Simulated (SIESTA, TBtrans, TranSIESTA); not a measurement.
# Transport through K chain with one C atom in line, part 2 of 5

Wanted: T(E) and the current-voltage curve of K chain with one C atom in line. The current runs along the third cell vector; the first and last atoms are layers of the leads.

SIESTA 5.4.2, TranSIESTA 5.4.2 and TBtrans 5.4.2; LDA, numerical atomic orbitals (DZP), PseudoDojo norm-conserving files converted to PSML; Green functions with half-infinite leads (the session's first sound run).

So far. Step 2 (The electrode): SIESTA lists orbital radii in bohr. The longest on the lead's atoms, 9.87 bohr, is 5.22 Å, so two such orbitals overlap up to 10.45 Å; the nearest atoms of layers two apart are 12.30 Å apart. The projectors of the pseudopotentials let the Hamiltonian reach a little farther than the overlap. Step 3 (The junction at zero bias): The open region is not held to a fixed charge; it ends 0.0061 electron under neutrality, which is small.

## Step 4: Transmission at zero bias

This step: LDA, numerical atomic orbitals (DZP), PseudoDojo norm-conserving files converted to PSML; open system by non-equilibrium Green functions (TBtrans 5.4.2).

With the Hamiltonian fixed, the transmission follows on an energy grid along the real axis; no further self-consistency is needed.

Contents of TBT.fdf:

```
TS.Voltage 0 eV
%block TBT.k
  1 0 0 0.0
  0 1 0 0.0
  0 0 1 0.0
%endblock TBT.k
%block TBT.Contour.line
  from -2.0125 eV to 2.0125 eV
  delta 0.025 eV
  method mid-rule
%endblock TBT.Contour.line
TBT.T.Bulk true
TBT.DOS.Gf true
TBT.T.Eig 3
TBT.Elecs.Eta 0.0001 eV
TBT.DOS.A true
TBT.Current.Orb true
%include DEV.fdf
```

The run is started by

```console
> OMP_NUM_THREADS=1 mpirun -n 2 tbtrans TBT.fdf > main.tbt0.out
```

The log of the run:

```text
[set-up: chosen lines alone; mixer, timer, moment and ruler lines and repeats of a warning are left out throughout]
                           *  WELCOME TO TBtrans  *
reinit: Reading from file TBT.fdf
reinit: System Label: DEV
tbt: Number of transport k-points = 1
tbt: Electronic temperature (reference)             =  300.0000 K
tbt: No applied bias
tbt:           >> Electrodes <<
tbt: >> Left
tbt:   Chemical shift                               =    0.000000 eV
tbt:   Electronic temperature                       =  300.000000 K
tbt:   Electrode self-energy imaginary Eta          =  0.1000E-03 eV
tbt: >> Right
tbt:   Chemical shift                               =    0.000000 eV
tbt:   Electronic temperature                       =  300.000000 K
tbt:   Electrode self-energy imaginary Eta          =  0.1000E-03 eV
ts:              >> TBtrans contour <<
 Left principal cell is perfect!
 Right principal cell is perfect!
Region (5): [A]-device
  [ 3 -- 7 ]
  [ 1 -- 2 ]
  [ 3 -- 4 ]
  [ 8 -- 9 ]
  [ 6 -- 7 ]
Region (3): [TRI] device region
tbt: [memory] sum of electrode and sparse: 204.996 kB
tbt: Estimated file size of DEV.TBT.nc: 1.658 MB
[...]
Currents (ensure entire Fermi function window):
Left -> Right, V [V] / I [A]:  0.00000     V /  0.00000     A
Left -> Right, V [V] / P [W]:  0.00000     V /  0.00000     W
```

The job ended after 0.87 s (2 MPI ranks of Arm Neoverse N1, shared host; peak memory 0.19 GiB).

Numbers from this step:

| Item | Value |
| --- | --- |
| transmission at the Fermi level | 0.8076 |
| open channels of the lead | 0.9996 |
| conductance | 0.8067 G₀ |
| thermopower | 6.215 μV/K |

One spin; set to 0 where a lead has no channel. Table of transmission by energy, zero at the Fermi level:

```tsv
energy (eV)	transmission
-2.000	0
-1.900	0
-1.800	0
-1.700	0
-1.600	0
-1.500	0
-1.400	0
-1.300	0
-1.200	0
-1.100	0
-1.000	0
-0.900	0
-0.800	0
-0.700	0
-0.600	0.633
-0.500	0.972
-0.425	1.000
-0.400	0.998
-0.300	0.971
-0.200	0.927
-0.100	0.872
0.000	0.808
0.100	0.736
0.200	0.662
0.300	0.590
0.400	0.525
0.500	0.469
0.600	0.420
0.700	0.380
0.800	0.347
0.900	0.319
1.000	0.295
1.100	0.274
1.200	0.252
1.300	0.228
1.400	0.197
1.500	0.153
1.600	0.0768
1.700	0.00588
1.800	0.0134
1.900	0.0207
2.000	0.0273
```

Mulliken DOS an atom, one spin over height of the atomic layer and energy from the Fermi level.

log10 of the mean of each cell in states/eV; the least values stand at a floor. Values, 12 rows by 5 columns:
```
 0.3 -0.6 -1.5 -0.6  0.3
-0.5 -0.7 -1.1 -0.7 -0.5
-0.8 -0.5 -0.9 -0.5 -0.8
-0.8 -0.5 -0.8 -0.5 -0.8
-0.6 -0.6 -0.6 -0.6 -0.6
-0.4 -0.6 -0.4 -0.6 -0.4
-0.3 -0.6 -0.2 -0.6 -0.3
-0.1 -0.3  0.0 -0.3 -0.1
-4.0 -4.5 -4.3 -4.5 -4.0
-4.6 -5.6 -5.1 -5.6 -4.6
-4.6 -5.7 -5.4 -5.7 -4.6
-4.7 -5.7 -5.6 -5.7 -4.7
```
Columns: height of the atomic layer (Å) from 10.2 to 23.5 (not evenly spaced); rows upwards: energy from the Fermi level (eV) from -2 to 2.

One spin. Open channels of the lead against energy, zero at the Fermi level:

```tsv
energy (eV)	open channels of the lead
-0.700	3.0e-7
-0.600	0.999
-0.500	0.999
-0.400	0.999
-0.300	0.999
-0.200	0.999
-0.100	1.000
0.000	1.000
0.100	1.000
0.200	1.000
0.300	1.000
0.400	1.000
0.500	1.000
0.600	1.000
0.700	1.000
0.800	1.000
0.900	1.000
1.000	1.000
1.100	1.000
1.200	1.000
1.300	1.000
1.400	1.000
1.500	1.000
1.600	1.000
1.700	2.00
1.800	2.00
1.900	2.00
2.000	2.00
```

The density of states, device has structure finer than the step of the table below, so its rows give means over 0.1 eV, whole bins alone (the curve runs from -2 to 2 eV). Peaks (eV: height): -0.60: 5.59, 0.00: 2.90, 1.88: 4.50.

One spin; device region. Table of density of states, device by energy, zero at the Fermi level; means over each step:

```tsv
energy (eV)	density of states, device (states/eV)
-0.8	1.9e-4
-0.7	0.320
-0.6	4.94
-0.5	3.85
-0.4	2.72
-0.3	2.25
-0.2	2.05
-0.1	1.94
0.0	2.13
0.1	1.78
0.2	1.66
0.3	1.53
0.4	1.40
0.5	1.28
0.6	1.17
0.7	1.09
0.8	1.04
0.9	1.01
1.0	1.000
1.1	1.01
1.2	1.02
1.3	1.03
1.4	1.03
1.5	0.957
1.6	1.28
1.7	3.43
1.8	4.32
1.9	4.48
```

Eigenchannel transmission against energy, zero at the Fermi level:

```tsv
energy (eV)	channel 1	channel 2	channel 3
-2.000	3.9e-11	1.7e-18	1.1e-18
-1.900	3.9e-11	2.6e-18	1.1e-18
-1.800	3.9e-11	6.3e-18	1.1e-18
-1.700	4.0e-11	1.4e-17	1.5e-18
-1.600	4.0e-11	4.1e-17	2.0e-18
-1.500	4.0e-11	1.2e-16	8.7e-19
-1.400	4.0e-11	3.9e-16	2.0e-18
-1.300	4.1e-11	1.4e-15	1.5e-18
-1.200	4.2e-11	5.7e-15	1.5e-18
-1.100	4.4e-11	2.8e-14	1.1e-18
-1.000	4.8e-11	1.6e-13	6.5e-19
-0.900	6.4e-11	1.2e-12	4.3e-19
-0.800	1.8e-10	8.0e-12	8.7e-19
-0.700	9.0e-9	2.3e-11	1.8e-17
-0.600	0.633	4.0e-11	4.2e-16
-0.500	0.972	3.9e-11	9.4e-16
-0.400	0.998	3.8e-11	2.4e-16
-0.300	0.971	3.8e-11	4.0e-16
-0.200	0.927	3.7e-11	3.2e-16
-0.100	0.872	3.7e-11	5.4e-16
0.000	0.808	3.6e-11	1.6e-16
0.100	0.736	3.6e-11	4.2e-17
0.200	0.662	3.5e-11	9.4e-17
0.300	0.590	3.4e-11	4.5e-17
0.400	0.525	3.4e-11	5.4e-17
0.500	0.469	3.3e-11	8.8e-17
0.600	0.420	3.2e-11	4.7e-17
0.700	0.380	3.1e-11	2.6e-17
0.800	0.347	3.0e-11	3.6e-17
0.900	0.319	2.9e-11	4.4e-17
1.000	0.295	2.8e-11	7.3e-17
1.100	0.274	2.8e-11	4.2e-16
1.200	0.252	2.7e-11	2.5e-15
1.300	0.228	2.6e-11	1.8e-14
1.400	0.197	2.5e-11	1.6e-13
1.500	0.153	2.4e-11	2.7e-12
1.600	0.0768	6.1e-10	6.1e-10
1.700	0.00294	0.00294	3.9e-8
1.800	0.00672	0.00672	1.6e-8
1.900	0.0104	0.0104	3.6e-8
2.000	0.0136	0.0136	3.0e-6
```

The conductance is 0.807 G0. At the Fermi level one eigenchannel carries it, with T = 0.81. By hand: With G0 = 2e²/h = 77.48 µS, G = 0.807 × 77.48 µS = 62.5 µS, a resistance of 16.0 kΩ. Mott's formula S = −(π²k²T/3e) d ln T/dE has the factor 7.33 µV/K × eV at 300 K; T(−0.05 eV) = 0.8411 and T(+0.05 eV) = 0.7723 give a slope of -0.854 per eV and S ≈ 6.26 µV/K, against 6.21 from the full integral. The shot noise follows from the channels: F = ΣT(1 − T)/ΣT = 0.155 / 0.808 = 0.19.

## Step 5: The open system under bias, bias 0.1 V

This step: LDA, numerical atomic orbitals (DZP), PseudoDojo norm-conserving files converted to PSML; open system by non-equilibrium Green functions (TranSIESTA 5.4.2).

The lower lead's level is set to +0.05 eV and the upper one's to -0.05 eV. The run starts from the density of the voltage before, since a large jump in bias often fails to converge.

Contents of DEV.fdf:

```
SystemLabel DEV
NumberOfAtoms 9
NumberOfSpecies 2
%block ChemicalSpeciesLabel
  1 19 K
  2 6 C
%endblock ChemicalSpeciesLabel
LatticeConstant 1.0 Ang
%block LatticeVectors
  9.000000 0.000000 0.000000
  0.000000 9.000000 0.000000
  0.000000 0.000000 33.768600
%endblock LatticeVectors
AtomicCoordinatesFormat Ang
%block AtomicCoordinatesAndAtomicSpecies
  4.500000 4.500000 2.050000 1
  4.500000 4.500000 6.150000 1
  4.500000 4.500000 10.250000 1
  4.500000 4.500000 14.350000 1
  4.500000 4.500000 16.884300 2
  4.500000 4.500000 19.418600 1
  4.500000 4.500000 23.518600 1
  4.500000 4.500000 27.618600 1
  4.500000 4.500000 31.718600 1
%endblock AtomicCoordinatesAndAtomicSpecies
XC.Functional LDA
XC.Authors PW92
PAO.BasisSize DZP
PAO.EnergyShift 0.01 Ry
PAO.SplitNorm 0.15
Mesh.Cutoff 300 Ry
ElectronicTemperature 300 K
Spin non-polarized
MaxSCFIterations 120
SCF.MustConverge true
SCF.DM.Tolerance 0.002
SCF.H.Tolerance 0.03 eV
TS.SCF.DM.Tolerance 0.0001
TS.SCF.H.Tolerance 3.675e-04 Ry
SCF.Mixer.Method Pulay
SCF.Mixer.Weight 0.1
SCF.Mixer.History 4
WriteMullikenPop 1
%block kgrid.MonkhorstPack
  1 0 0 0.0
  0 1 0 0.0
  0 0 5 0.0
%endblock kgrid.MonkhorstPack
%block TS.Elecs
  Left
  Right
%endblock TS.Elecs
%block TS.Elec.Left
  HS ELEC.TSHS
  chemical-potential Left
  semi-inf-direction -A3
  electrode-position 1
  bulk true
  Eta 0.0001 eV
  Out-of-core true
  tbt.Out-of-core false
%endblock TS.Elec.Left
%block TS.Elec.Right
  HS ELEC.TSHS
  chemical-potential Right
  semi-inf-direction +A3
  electrode-position end -1
  bulk true
  Eta 0.0001 eV
  Out-of-core true
  tbt.Out-of-core false
%endblock TS.Elec.Right
%block TS.ChemPots
  Left
  Right
%endblock TS.ChemPots
%block TS.ChemPot.Left
  mu V/2
  contour.eq
    begin
      C-Left
      T-Left
    end
%endblock TS.ChemPot.Left
%block TS.Contour.C-Left
  part circle
  from -60.0 eV + V/2 to -10 kT + V/2
  points 40
  method g-legendre
%endblock TS.Contour.C-Left
%block TS.Contour.T-Left
  part tail
  from prev to inf
  points 10
  method g-fermi
%endblock TS.Contour.T-Left
%block TS.ChemPot.Right
  mu -V/2
  contour.eq
    begin
      C-Right
      T-Right
    end
%endblock TS.ChemPot.Right
%block TS.Contour.C-Right
  part circle
  from -60.0 eV - V/2 to -10 kT - V/2
  points 40
  method g-legendre
%endblock TS.Contour.C-Right
%block TS.Contour.T-Right
  part tail
  from prev to inf
  points 10
  method g-fermi
%endblock TS.Contour.T-Right
TS.Elecs.Neglect.Principal true
TS.Contours.Eq.Pole 2.5 eV
%block TS.Contours.nEq
  neq
%endblock TS.Contours.nEq
%block TS.Contour.nEq.neq
  part line
  from -|V|/2 - 5 kT to |V|/2 + 5 kT
  delta 0.02 eV
  method mid-rule
%endblock TS.Contour.nEq.neq
SaveElectrostaticPotential true
DM.UseSaveDM true
SolutionMethod transiesta
TS.Voltage 0.1 eV
TS.SCF.dQ.Converge false
TS.Contours.nEq.Eta 0.005 eV
```

The run is started by

```console
> OMP_NUM_THREADS=1 mpirun -n 2 siesta DEV.fdf > main.scf0.1.out
```

The log of the run:

```text
[set-up: chosen lines alone; mixer, timer, moment and ruler lines and repeats of a warning are left out throughout]
                           *  WELCOME TO SIESTA  *
reinit: Reading from file DEV.fdf
reinit: System Label: DEV
Semicore shell(s) with  8 electrons included in the valence for K
# WARNING: This information might be incomplete!
siesta: System type = bulk
initatomlists: Number of atoms, orbitals, and projectors:      9    85   152
redata: Spin configuration                          = none
redata: Mesh Cutoff                                 =   300.0000 Ry
redata: Max. number of SCF Iter                     =      120
Total number of electrons:    76.000000
siesta: k-grid: Number of k-points = 3
ts: Voltage                                         =    0.1000 Volts
ts: Electronic temperature                          =  300.000000 K
ts: Solution method                                 =    BTD
ts:           >> Electrodes <<
ts: >> Left
ts:   Semi-infinite direction for electrode         = negative wrt. E3
ts:   Chemical shift                                =    0.050000 eV
ts:   Electronic temperature                        =  300.000000 K
ts:   Bulk H, S in electrode region                 =    T
ts: >> Right
ts:   Semi-infinite direction for electrode         = positive wrt. E3
ts:   Chemical shift                                =   -0.050000 eV
ts:   Electronic temperature                        =  300.000000 K
ts:   Bulk H, S in electrode region                 =    T
ts:            >> Residual contour <<
ts:    Number of poles                              =   16
ts:    Number of poles                              =   16
ts:          >> Equilibrium contour <<
ts:         >> non-Equilibrium contour <<
 Left principal cell is perfect!
 Right principal cell is perfect!
Attempting to read DM, EDM from TSDE file... Succeeded...
                     *  WELCOME TO TRANSIESTA  *
InitMesh: MESH = 96 x 96 x 360 = 3317760
InitMesh: Mesh cutoff (required, used) =   300.000   314.109 Ry
[...]
transiesta: Charge distribution, target =     76.00000
Total charge                  [Q]  :     75.99389
Device                        [D]  :     39.74064
Left                          [E1] :    17.71052
Left                 / device [C1] :     0.27978
Right                         [E2] :    17.71052
Right                / device [C2] :     0.27978
Other                         [O]  :      0.27266
Excess charge                [dQ]  : -6.11214E-03
ts-q:         D        E1        C1        E2        C2         dQ
ts-q:    40.383    17.711     0.277    17.711     0.278  0.632E+00
[...]
iscf     Eharris(eV)        E_KS(eV)     FreeEng(eV)     dDmax    Ef(eV) dHmax(eV)
ts-scf:    1    -8233.362607    -8237.691187    -8237.691187  0.368028 -2.468931 10.982979
ts-q:    35.545    17.711     0.244    17.711     0.232 -0.428E+01
ts-scf:    2    -7954.577779    -8167.554749    -8167.554749  1.455056 -2.468931 57.607709
ts-q:    37.652    17.711     0.266    17.711     0.277 -0.211E+01
ts-scf:    3    -8255.372676    -8208.406986    -8208.406986  0.894498 -2.468931 36.170931
ts-q:    39.370    17.711     0.275    17.711     0.280 -0.381E+00
ts-scf:    4    -8250.262257    -8236.747403    -8236.747403  0.883267 -2.468931  6.428077
ts-q:    39.769    17.711     0.275    17.711     0.282  0.192E-01
ts-scf:    5    -8239.319097    -8238.498859    -8238.498859  0.219919 -2.468931  0.455381
ts-q:    39.770    17.711     0.275    17.711     0.282  0.209E-01
ts-scf:    6    -8238.506944    -8238.503027    -8238.503027  0.002076 -2.468931  0.500637
ts-q:    39.718    17.711     0.275    17.711     0.282 -0.314E-01
ts-scf:    7    -8238.236542    -8238.379935    -8238.379935  0.029970 -2.468931  0.409801
ts-q:    39.737    17.711     0.275    17.711     0.283 -0.120E-01
ts-scf:    8    -8238.478809    -8238.430051    -8238.430051  0.009424 -2.468931  0.090344
ts-q:    39.735    17.711     0.275    17.711     0.283 -0.133E-01
ts-scf:    9    -8238.423308    -8238.426720    -8238.426720  0.001251 -2.468931  0.113828
ts-q:    39.740    17.711     0.275    17.711     0.283 -0.863E-02
ts-scf:   10    -8238.448091    -8238.437419    -8238.437419  0.002032 -2.468931  0.035689
ts-q:    39.742    17.711     0.275    17.711     0.283 -0.644E-02
ts-scf:   11    -8238.444255    -8238.440845    -8238.440845  0.001230 -2.468931  0.009152
ts-q:    39.742    17.711     0.275    17.711     0.283 -0.692E-02
ts-scf:   12    -8238.438722    -8238.439787    -8238.439787  0.000232 -2.468931  0.000845
ts-q:    39.742    17.711     0.275    17.711     0.283 -0.693E-02
ts-scf:   13    -8238.439787    -8238.439788    -8238.439788  0.000092 -2.468931  0.000576
SCF Convergence by DM+H criterion
max |DM_out - DM_in|         :     0.0000915266
max |H_out - H_in|      (eV) :     0.0005760505
     Q(TS) - Q(dev)          :    -0.0069297102
SCF cycle converged after 13 iterations
[...]
siesta: E_KS(eV) =            -6658.7652
[...]
Max    0.508785    constrained
[...]
Max    0.508785    constrained
[...]
transiesta: Charge distribution, target =     76.00000
Total charge                  [Q]  :     75.99307
Device                        [D]  :     39.74182
Left                          [E1] :    17.71052
Left                 / device [C1] :     0.27488
Right                         [E2] :    17.71052
Right                / device [C2] :     0.28267
Other                         [O]  :      0.27266
Excess charge                [dQ]  : -6.92971E-03
[...]
siesta: Final energy (eV):
siesta:  Band Struct. =   -1471.314860
siesta:       Kinetic =    2330.679618
siesta:       Hartree =    3795.989998
siesta:         Edftu =       0.000000
siesta:       Eso     =       0.000000
siesta:    Ext. field =       0.000000
siesta:         Exch. =   -1245.092832
siesta:         Corr. =    -147.429040
siesta:     Bulk bias =       0.000000
siesta:   Exch.-corr. =   -1392.521872
siesta:  Ion-electron =  -10075.820898
siesta:       Ion-ion =   -1317.092071
siesta:       Ekinion =       0.000000
siesta: D3 dispersion =       0.000000
siesta:         Total =   -6658.765224
ts:         E-dN  =       0.239945
ts:     Band Stru =    -743.535245
ts:       Kinetic =    1216.011856
ts:      Ion-elec =  -10540.827699
ts:         Total =   -8238.439788
siesta:         Fermi =      -2.468931
siesta: Atomic forces (eV/Ang):
siesta:      1    0.000000    0.000000   -0.031924
siesta:      2   -0.000000    0.000000    0.039044
siesta:      3    0.000000    0.000000   -0.046430
siesta:      4   -0.000000   -0.000000   -0.488102
siesta:      5   -0.000000   -0.000000   -0.020281
siesta:      6    0.000000    0.000000    0.508785
siesta:      7    0.000000    0.000000   -0.010776
siesta:      8    0.000000   -0.000000    0.023540
siesta:      9   -0.000000   -0.000000    0.018842
siesta: ----------------------------------------
siesta:    Tot    0.000000    0.000000   -0.007302
[...]
WARNING: BASIS_ENTHALPY and BASIS_HARRIS_ENTHALPY files are deprecated. They will be removed in future releases.
[...]
Mulliken Atomic Populations:
Atom #   charge [q] valence [e]  Species
     1    -0.000308    9.000308  K
     2     0.016017    8.983983  K
     3    -0.029545    9.029545  K
     4     0.239539    8.760461  K
     5    -0.445547    4.445547  C
     6     0.239581    8.760419  K
     7    -0.024627    9.024627  K
     8     0.012087    8.987913  K
     9    -0.000268    9.000268  K
--------------------
 Total     0.006930
dhscf: Vacuum level (max, mean) =    0.309984   -0.027375 eV
[...]
Job completed
Job completed
```

Elapsed: 28 s, on 2 MPI ranks; peak memory 0.9 GiB.

Numbers from this step:

```yaml
excess_charge_of_the_open_region: -0.00693 e
```

Electrostatic, mean over the points within 1.5 Å of the atoms' projections. Table of potential energy less that at 0 V, bias 0.1 V by z:

z (Å), potential energy less that at 0 V, bias 0.1 V (eV) and a bar from the least value:
```
        0     0.0500 ############################
        1     0.0481 ###########################
        2     0.0462 ###########################
        3     0.0444 ##########################
        4     0.0425 ##########################
        5     0.0407 #########################
        6     0.0399 #########################
        7     0.0382 ########################
        8     0.0308 ######################
        9     0.0298 ######################
       10     0.0285 ######################
       11     0.0244 #####################
       12     0.0153 ##################
       13     0.0061 ###############
       14     0.0056 ###############
       15     0.0069 ################
       16     0.0180 ###################
       17     0.0578 ##############################
       18     0.0081 ################
       19     0.0086 ################
       20     0.0075 ################
       21    -0.0001 ##############
       22    -0.0160 #########
       23    -0.0283 ######
       24    -0.0359 ####
       25    -0.0395 ###
       26    -0.0408 ##
       27    -0.0438 #
       28    -0.0428 ##
       29    -0.0431 ##
       30    -0.0442 #
       31    -0.0456 #
       32    -0.0472 
       33    -0.0489
```

The open region is not held to a fixed charge; it ends 0.0069 electron under neutrality, which is small.

(Continued in part 3 of 5.)

[Logs are printed without paths, hosts, clocks, repeated set-up lines and the standing remarks that a program may print on its own settings, such as how far it seeks lower states.]

[Hosts, paths, dates, database ids (printed as entryN), source tags and the programs' standing remarks are cut or masked in the printed files.]

[The hand estimate by Mott's formula is printed only where it lies within 25 % of the full integral.]
